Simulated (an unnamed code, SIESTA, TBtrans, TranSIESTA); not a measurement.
# two Pd(111) faces with their outer planes 3.9 Å apart: electron transport

Aim: how much does the transmission of two Pd(111) faces with their outer planes 3.9 Å apart hang on the level of theory, and what does each level cost? The current runs along the third cell vector; the first and last atoms are layers of the leads.

Program: SIESTA 5.4.2, TranSIESTA 5.4.2, TBtrans 5.4.2 and the unnamed code. Level of theory: PBE, numerical atomic orbitals (DZP), PseudoDojo norm-conserving files converted to PSML; other levels are named step by step, in the first sound run; inputs show where later runs differ. Results are calculated unless marked as measured.

In doubt: a PseudoDojo file used here is known to give poor structures and forces, which bears on pressures, cells, forces and phonons.

**1. The starting structure**

The cell holds 12 atoms: 12 Pd. Cell: a = 2.786 Å, b = 2.786 Å, c = 28.922 Å, α = 90.0°, β = 90.0°, γ = 60.0°. Regions: left electrode layer, 3 atoms (3 Pd); scattering region, 6 atoms (6 Pd); right electrode layer, 3 atoms (3 Pd). The structure's axis is c.

Structure file:

```
Pd
1.0
     2.78600    0.00000    0.00000
     1.39300    2.41275    0.00000
     0.00000    0.00000   28.92236
Pd
12
Cartesian
  0.0000 0.0000 1.1374
  1.3930 0.8042 3.4121
  2.7860 1.6085 5.6869
  0.0000 0.0000 7.9617
  1.3930 0.8042 10.2364
  2.7860 1.6085 12.5112
  0.0000 0.0000 16.4112
  1.3930 0.8042 18.6859
  2.7860 1.6085 20.9607
  0.0000 0.0000 23.2355
  1.3930 0.8042 25.5102
  2.7860 1.6085 27.7850
```

**2. One principal layer of the lead**

The half-infinite leads enter through self-energies, which come from the Hamiltonian of one bulk principal layer. This run also gives the lead's Fermi level, to which the junction is matched.

Input file ELEC.fdf:

```
SystemLabel ELEC
NumberOfAtoms 3
NumberOfSpecies 1
%block ChemicalSpeciesLabel
  1 46 Pd
%endblock ChemicalSpeciesLabel
LatticeConstant 1.0 Ang
%block LatticeVectors
  2.786001 0.000000 0.000000
  1.393000 2.412747 0.000000
  0.000000 0.000000 6.824280
%endblock LatticeVectors
AtomicCoordinatesFormat Ang
%block AtomicCoordinatesAndAtomicSpecies
  0.000000 0.000000 1.137380 1
  1.393000 0.804249 3.412140 1
  2.786001 1.608498 5.686900 1
%endblock AtomicCoordinatesAndAtomicSpecies
XC.Functional GGA
XC.Authors PBE
PAO.BasisSize DZP
PAO.EnergyShift 0.01 Ry
PAO.SplitNorm 0.15
Mesh.Cutoff 300 Ry
ElectronicTemperature 300 K
Spin non-polarized
MaxSCFIterations 200
SCF.MustConverge true
SCF.DM.Tolerance 0.0001
SCF.H.Tolerance 0.001 eV
SCF.Mixer.Method Pulay
SCF.Mixer.Weight 0.05
SCF.Mixer.History 10
WriteMullikenPop 1
%block kgrid.MonkhorstPack
  10 0 0 0.0
  0 10 0 0.0
  0 0 14 0.0
%endblock kgrid.MonkhorstPack
Diag.ParallelOverK true
TS.HS.Save true
```

Run with:

```sh
OMP_NUM_THREADS=1 mpirun -n 4 siesta ELEC.fdf > dzp.lead.out
```

The log of the run:

```text
[set-up: chosen lines alone; mixer, timer, moment and ruler lines and repeats of a warning are left out throughout]
                           *  WELCOME TO SIESTA  *
reinit: Reading from file ELEC.fdf
reinit: System Label: ELEC
Semicore shell(s) with  8 electrons included in the valence for Pd
%block PAO.Basis                 # Define Basis set
# WARNING: This information might be incomplete!
Pd                    5                    # Species label, number of l-shells
 n=4   0   1                         # n, l, Nzeta
   2.568
   1.000
 n=5   0   2                         # n, l, Nzeta
   7.504      5.540
   1.000      1.000
 n=4   1   1                         # n, l, Nzeta
   2.914
   1.000
 n=5   1   1                         # n, l, Nzeta
   7.504
   1.000
 n=4   2   2                         # n, l, Nzeta
   4.908      3.224
   1.000      1.000
%endblock PAO.Basis
siesta: System type = bulk
initatomlists: Number of atoms, orbitals, and projectors:      3    57    54
redata: Spin configuration                          = none
redata: Mesh Cutoff                                 =   300.0000 Ry
redata: Max. number of SCF Iter                     =      200
Total number of electrons:    54.000000
siesta: k-grid: Number of k-points = 760
Attempting to read DM from file... Failed...
InitMesh: MESH = 30 x 30 x 72 = 64800
InitMesh: Mesh cutoff (required, used) =   300.000   307.647 Ry
[...]
iscf     Eharris(eV)        E_KS(eV)     FreeEng(eV)     dDmax    Ef(eV) dHmax(eV)
   scf:    1   -11043.822551   -11057.006564   -11057.020491  0.466799 -4.830338  2.651749
   scf:    2   -11057.279041   -11057.145696   -11057.159718  0.017934 -4.917323  2.316602
   scf:    3   -11057.750717   -11057.587485   -11057.602743  0.120568 -5.520230  0.020964
   scf:    4   -11057.587573   -11057.587562   -11057.602914  0.002097 -5.517537  0.024881
   scf:    5   -11057.587169   -11057.587368   -11057.602999  0.001502 -5.534714  0.002338
   scf:    6   -11057.587329   -11057.587354   -11057.602987  0.000699 -5.532113  0.014053
   scf:    7   -11057.587351   -11057.587355   -11057.603000  0.000566 -5.535559  0.002751
   scf:    8   -11057.587356   -11057.587356   -11057.602999  0.000130 -5.534805  0.005390
   scf:    9   -11057.587353   -11057.587355   -11057.603001  0.000260 -5.536613  0.000111
mix: Pulay -- inversion failed, > SVD [rank/size] 4 / 8
   scf:   10   -11057.587355   -11057.587355   -11057.603001  0.000006 -5.536642  0.000002
SCF Convergence by DM+H criterion
max |DM_out - DM_in|         :     0.0000058419
max |H_out - H_in|      (eV) :     0.0000022536
SCF cycle converged after 10 iterations
[...]
siesta: E_KS(eV) =           -11057.5874
[...]
Max    0.000001    constrained
[...]
siesta: Final energy (eV):
siesta:  Band Struct. =   -1772.192096
siesta:       Kinetic =    3703.167175
siesta:       Hartree =    2155.669527
siesta:         Edftu =       0.000000
siesta:       Eso     =       0.000000
siesta:    Ext. field =       0.000000
siesta:         Exch. =   -1627.857850
siesta:         Corr. =     -97.881818
siesta:     Bulk bias =       0.000000
siesta:   Exch.-corr. =   -1725.739668
siesta:  Ion-electron =   -8359.874570
siesta:       Ion-ion =   -6830.809819
siesta:       Ekinion =       0.000000
siesta: D3 dispersion =       0.000000
siesta:         Total =  -11057.587355
siesta:         Fermi =      -5.536642
[...]
WARNING: BASIS_ENTHALPY and BASIS_HARRIS_ENTHALPY files are deprecated. They will be removed in future releases.
[...]
Mulliken Atomic Populations:
Atom #   charge [q] valence [e]  Species
     1    -0.000000   18.000000  Pd
     2     0.000000   18.000000  Pd
     3     0.000000   18.000000  Pd
--------------------
 Total    -0.000000
[...]
Job completed
Job completed
```

It took 24 s on 4 MPI ranks of Intel Xeon Platinum 8259CL at 2.50GHz (Skylake/Cascade Lake), shared host; peak memory 0.71 GiB.

Numbers from this step:

```yaml
free_energy: -11057.6030 eV
fermi_energy: -5.537 eV
orbitals: 57
largest_coupling_past_the_next_principal_layer: 0 eV
```

SIESTA lists orbital radii in bohr. The longest on the lead's atoms, 7.50 bohr, is 3.97 Å, so two such orbitals overlap up to 7.94 Å; the nearest atoms of layers two apart are 9.24 Å apart. The projectors of the pseudopotentials let the Hamiltonian reach a little farther than the overlap.

The open system couples each principal layer to its neighbours alone. The stored Hamiltonian has no element past the next layer.

**3. The junction at zero bias, case PBE, DZP**

This step: PBE, numerical atomic orbitals (DZP), PseudoDojo norm-conserving files converted to PSML; open system by non-equilibrium Green functions (TranSIESTA 5.4.2).

Now the junction itself. A periodic cycle gives a start, then the density is found from Green functions with open boundaries, summed on a complex contour that starts below the deepest valence shell.

Input file DEV.fdf:

```
SystemLabel DEV
NumberOfAtoms 12
NumberOfSpecies 1
%block ChemicalSpeciesLabel
  1 46 Pd
%endblock ChemicalSpeciesLabel
LatticeConstant 1.0 Ang
%block LatticeVectors
  2.786001 0.000000 0.000000
  1.393000 2.412747 0.000000
  0.000000 0.000000 28.922361
%endblock LatticeVectors
AtomicCoordinatesFormat Ang
%block AtomicCoordinatesAndAtomicSpecies
  0.000000 0.000000 1.137380 1
  1.393000 0.804249 3.412140 1
  2.786001 1.608498 5.686900 1
  0.000000 0.000000 7.961660 1
  1.393000 0.804249 10.236420 1
  2.786001 1.608498 12.511180 1
  0.000000 0.000000 16.411180 1
  1.393000 0.804249 18.685940 1
  2.786001 1.608498 20.960700 1
  0.000000 0.000000 23.235461 1
  1.393000 0.804249 25.510221 1
  2.786001 1.608498 27.784981 1
%endblock AtomicCoordinatesAndAtomicSpecies
XC.Functional GGA
XC.Authors PBE
PAO.BasisSize DZP
PAO.EnergyShift 0.01 Ry
PAO.SplitNorm 0.15
Mesh.Cutoff 300 Ry
ElectronicTemperature 300 K
Spin non-polarized
MaxSCFIterations 200
SCF.MustConverge true
SCF.DM.Tolerance 0.002
SCF.H.Tolerance 0.03 eV
TS.SCF.DM.Tolerance 0.0001
TS.SCF.H.Tolerance 2.205e-04 Ry
SCF.Mixer.Method Pulay
SCF.Mixer.Weight 0.05
SCF.Mixer.History 10
WriteMullikenPop 1
%block kgrid.MonkhorstPack
  10 0 0 0.0
  0 10 0 0.0
  0 0 2 0.0
%endblock kgrid.MonkhorstPack
%block TS.Elecs
  Left
  Right
%endblock TS.Elecs
%block TS.Elec.Left
  HS ELEC.TSHS
  chemical-potential Left
  semi-inf-direction -A3
  electrode-position 1
  bulk true
  Eta 0.0001 eV
  Out-of-core true
  tbt.Out-of-core false
%endblock TS.Elec.Left
%block TS.Elec.Right
  HS ELEC.TSHS
  chemical-potential Right
  semi-inf-direction +A3
  electrode-position end -1
  bulk true
  Eta 0.0001 eV
  Out-of-core true
  tbt.Out-of-core false
%endblock TS.Elec.Right
%block TS.ChemPots
  Left
  Right
%endblock TS.ChemPots
%block TS.ChemPot.Left
  mu V/2
  contour.eq
    begin
      C-Left
      T-Left
    end
%endblock TS.ChemPot.Left
%block TS.Contour.C-Left
  part circle
  from -110.0 eV + V/2 to -10 kT + V/2
  points 40
  method g-legendre
%endblock TS.Contour.C-Left
%block TS.Contour.T-Left
  part tail
  from prev to inf
  points 10
  method g-fermi
%endblock TS.Contour.T-Left
%block TS.ChemPot.Right
  mu -V/2
  contour.eq
    begin
      C-Right
      T-Right
    end
%endblock TS.ChemPot.Right
%block TS.Contour.C-Right
  part circle
  from -110.0 eV - V/2 to -10 kT - V/2
  points 40
  method g-legendre
%endblock TS.Contour.C-Right
%block TS.Contour.T-Right
  part tail
  from prev to inf
  points 10
  method g-fermi
%endblock TS.Contour.T-Right
TS.Elecs.Neglect.Principal true
TS.Contours.Eq.Pole 2.5 eV
%block TS.Contours.nEq
  neq
%endblock TS.Contours.nEq
%block TS.Contour.nEq.neq
  part line
  from -|V|/2 - 5 kT to |V|/2 + 5 kT
  delta 0.02 eV
  method mid-rule
%endblock TS.Contour.nEq.neq
Diag.ParallelOverK true
SaveElectrostaticPotential true
DM.UseSaveDM true
SolutionMethod transiesta
TS.Voltage 0 eV
TS.SCF.dQ.Converge false
TS.Contours.nEq.Eta 0.005 eV
```

Run with:

```sh
OMP_NUM_THREADS=1 mpirun -n 4 siesta DEV.fdf > dzp.scf0.out
```

The log of the run:

```text
[set-up: chosen lines alone; mixer, timer, moment and ruler lines and repeats of a warning are left out throughout]
                           *  WELCOME TO SIESTA  *
reinit: Reading from file DEV.fdf
reinit: System Label: DEV
Semicore shell(s) with  8 electrons included in the valence for Pd
# WARNING: This information might be incomplete!
siesta: System type = bulk
initatomlists: Number of atoms, orbitals, and projectors:     12   228   216
redata: Spin configuration                          = none
redata: Mesh Cutoff                                 =   300.0000 Ry
redata: Max. number of SCF Iter                     =      200
Total number of electrons:   216.000000
siesta: k-grid: Number of k-points = 116
Electrode: Left has very few k-points in the semi-infinite direction, at least 20 is recommended.
ts: Voltage                                         =    0.0000 Volts
ts: Electronic temperature                          =  300.000000 K
ts: Solution method                                 =    BTD
ts:           >> Electrodes <<
ts: >> Left
ts:   Semi-infinite direction for electrode         = negative wrt. E3
ts:   Chemical shift                                =    0.000000 eV
ts:   Electronic temperature                        =  300.000000 K
ts:   Bulk H, S in electrode region                 =    T
ts: >> Right
ts:   Semi-infinite direction for electrode         = positive wrt. E3
ts:   Chemical shift                                =    0.000000 eV
ts:   Electronic temperature                        =  300.000000 K
ts:   Bulk H, S in electrode region                 =    T
ts:            >> Residual contour <<
ts:    Number of poles                              =   16
ts:          >> Equilibrium contour <<
 Left principal cell is perfect!
 Right principal cell is perfect!
Attempting to read DM, EDM from TSDE file... Failed...
Attempting to read DM from file... Failed...
transiesta: Initialization run using siesta
InitMesh: MESH = 30 x 30 x 320 = 288000
InitMesh: Mesh cutoff (required, used) =   300.000   338.325 Ry
[...]
iscf     Eharris(eV)        E_KS(eV)     FreeEng(eV)     dDmax    Ef(eV) dHmax(eV)
   scf:    1   -44147.872824   -44216.772807   -44216.832319  0.466471 -4.859485 50.002714
   scf:    2   -40445.838007   -43038.154148   -43038.189915  0.412198 -3.241917579.042490
   scf:    3   -44522.193974   -44191.817918   -44191.877051  0.337482 -4.851635102.999973
   scf:    4   -44179.493992   -44186.757777   -44186.814447  0.024753 -4.763062105.968152
   scf:    5   -44146.976613   -44215.553747   -44215.611898  0.111082 -5.102991 53.192108
   scf:    6   -43306.063631   -43877.684110   -43877.719557  0.216779 -5.924735304.697222
   scf:    7   -43896.579835   -43887.168106   -43887.204445  0.004100 -5.914214300.427303
   scf:    8   -43687.766168   -43790.570575   -43790.602340  0.036960 -6.019404340.715589
   scf:    9   -44109.588018   -44221.526118   -44221.591138  0.220017 -5.607110 42.798468
   scf:   10   -44227.462348   -44226.966473   -44227.029541  0.023043 -5.687374 11.481381
   scf:   11   -44182.341001   -44212.696629   -44212.756702  0.044537 -5.813926 62.077651
   scf:   12   -44171.813772   -44194.087695   -44194.145230  0.017186 -5.845030 92.946121
[... 39 further cycles ...]
ts-scf:   25   -51837.266589   -51837.245472   -51837.245472  0.000573 -5.822718  0.034939
ts-q:         D        E1        C1        E2        C2         dQ
ts-q:   107.579    53.576     0.424    53.576     0.424  0.160E-02
ts-scf:   26   -51837.284759   -51837.265149   -51837.265149  0.000898 -5.822718  0.016575
ts-q:   107.579    53.576     0.423    53.576     0.424  0.187E-02
ts-scf:   27   -51837.284552   -51837.274814   -51837.274814  0.000774 -5.822718  0.014075
ts-q:   107.579    53.576     0.423    53.576     0.424  0.180E-02
ts-scf:   28   -51837.254912   -51837.264873   -51837.264873  0.000483 -5.822718  0.013424
ts-q:   107.579    53.576     0.423    53.576     0.424  0.167E-02
ts-scf:   29   -51837.267410   -51837.266161   -51837.266161  0.000226 -5.822718  0.014660
ts-q:   107.579    53.576     0.423    53.576     0.423  0.130E-02
ts-scf:   30   -51837.226530   -51837.246399   -51837.246399  0.000315 -5.822718  0.014173
ts-q:   107.579    53.576     0.423    53.576     0.423  0.148E-02
ts-scf:   31   -51837.291662   -51837.269006   -51837.269006  0.000415 -5.822718  0.007243
ts-q:   107.579    53.576     0.423    53.576     0.423  0.135E-02
ts-scf:   32   -51837.262428   -51837.265736   -51837.265736  0.000139 -5.822718  0.006551
ts-q:   107.579    53.576     0.423    53.576     0.423  0.150E-02
ts-scf:   33   -51837.295979   -51837.280835   -51837.280835  0.000155 -5.822718  0.005159
ts-q:   107.579    53.576     0.423    53.576     0.423  0.158E-02
ts-scf:   34   -51837.292903   -51837.286857   -51837.286857  0.000110 -5.822718  0.006911
ts-q:   107.579    53.576     0.423    53.576     0.423  0.146E-02
ts-scf:   35   -51837.261443   -51837.274168   -51837.274168  0.000200 -5.822718  0.002498
ts-q:   107.579    53.576     0.423    53.576     0.423  0.145E-02
ts-scf:   36   -51837.271102   -51837.272636   -51837.272636  0.000098 -5.822718  0.002487
SCF Convergence by DM+H criterion
max |DM_out - DM_in|         :     0.0000982169
max |H_out - H_in|      (eV) :     0.0024868907
     Q(TS) - Q(dev)          :     0.0014530152
SCF cycle converged after 36 iterations
[...]
siesta: E_KS(eV) =           -44229.1419
[...]
Max    0.354573    constrained
[...]
Max    0.354573    constrained
[...]
transiesta: Charge distribution, target =    216.00000
Total charge                  [Q]  :    216.00145
Device                        [D]  :    107.57921
Left                          [E1] :    53.57581
Left                 / device [C1] :     0.42335
Right                         [E2] :    53.57584
Right                / device [C2] :     0.42337
Other                         [O]  :      0.42387
Excess charge                [dQ]  :  1.45302E-03
[...]
siesta: Final energy (eV):
siesta:  Band Struct. =   -7136.022243
siesta:       Kinetic =   14816.194124
siesta:       Hartree =   13628.495052
siesta:         Edftu =       0.000000
siesta:       Eso     =       0.000000
siesta:    Ext. field =       0.000000
siesta:         Exch. =   -6510.853623
siesta:         Corr. =    -390.755701
siesta:     Bulk bias =       0.000000
siesta:   Exch.-corr. =   -6901.609324
siesta:  Ion-electron =  -43503.793718
siesta:       Ion-ion =  -22268.428078
siesta:       Ekinion =       0.000000
siesta: D3 dispersion =       0.000000
siesta:         Total =  -44229.141944
ts:         E-dN  =       0.000000
ts:     Band Stru =   -3570.372001
ts:       Kinetic =    7412.947304
ts:      Ion-elec =  -43708.677591
ts:         Total =  -51837.272636
siesta:         Fermi =      -5.822718
siesta: Atomic forces (eV/Ang):
siesta:      1   -0.000007   -0.000004   -0.015616
siesta:      2   -0.000016   -0.000010    0.017543
siesta:      3    0.000008    0.000004    0.018580
siesta:      4    0.000005    0.000003   -0.004888
siesta:      5   -0.000020   -0.000012   -0.054181
siesta:      6    0.000010    0.000006    0.354531
siesta:      7   -0.000011   -0.000006   -0.354573
siesta:      8    0.000022    0.000012    0.054041
siesta:      9   -0.000007   -0.000003    0.005208
siesta:     10   -0.000008   -0.000005   -0.019208
siesta:     11    0.000018    0.000010   -0.017189
siesta:     12    0.000006    0.000004    0.015751
siesta: ----------------------------------------
siesta:    Tot   -0.000000   -0.000001   -0.000000
[...]
WARNING: BASIS_ENTHALPY and BASIS_HARRIS_ENTHALPY files are deprecated. They will be removed in future releases.
[...]
Mulliken Atomic Populations:
Atom #   charge [q] valence [e]  Species
     1     0.000452   17.999548  Pd
     2    -0.000803   18.000803  Pd
     3     0.000930   17.999070  Pd
     4     0.003459   17.996541  Pd
     5    -0.051576   18.051576  Pd
     6     0.046839   17.953161  Pd
     7     0.046842   17.953158  Pd
     8    -0.051561   18.051561  Pd
     9     0.003423   17.996577  Pd
    10     0.000897   17.999103  Pd
    11    -0.000809   18.000809  Pd
    12     0.000455   17.999545  Pd
--------------------
 Total    -0.001453
[...]
Job completed
Job completed
```

Elapsed: 6.6 min, on 4 MPI ranks; peak memory 0.93 GiB.

This step gave:

- orbitals: 228
- excess charge of the open region: 0.00145 e

The open region is not held to a fixed charge; it ends 0.0014 electron over neutrality, which is small.

(Part 1 of 5 ends here.)

[Logs are printed without paths, hosts, clocks, repeated set-up lines and the standing remarks that a program may print on its own settings, such as how far it seeks lower states.]

[Hosts, paths, dates, database ids (printed as entryN), source tags and the programs' standing remarks are cut or masked in the printed files.]

[The hand estimate by Mott's formula is printed only where it lies within 25 % of the full integral.]
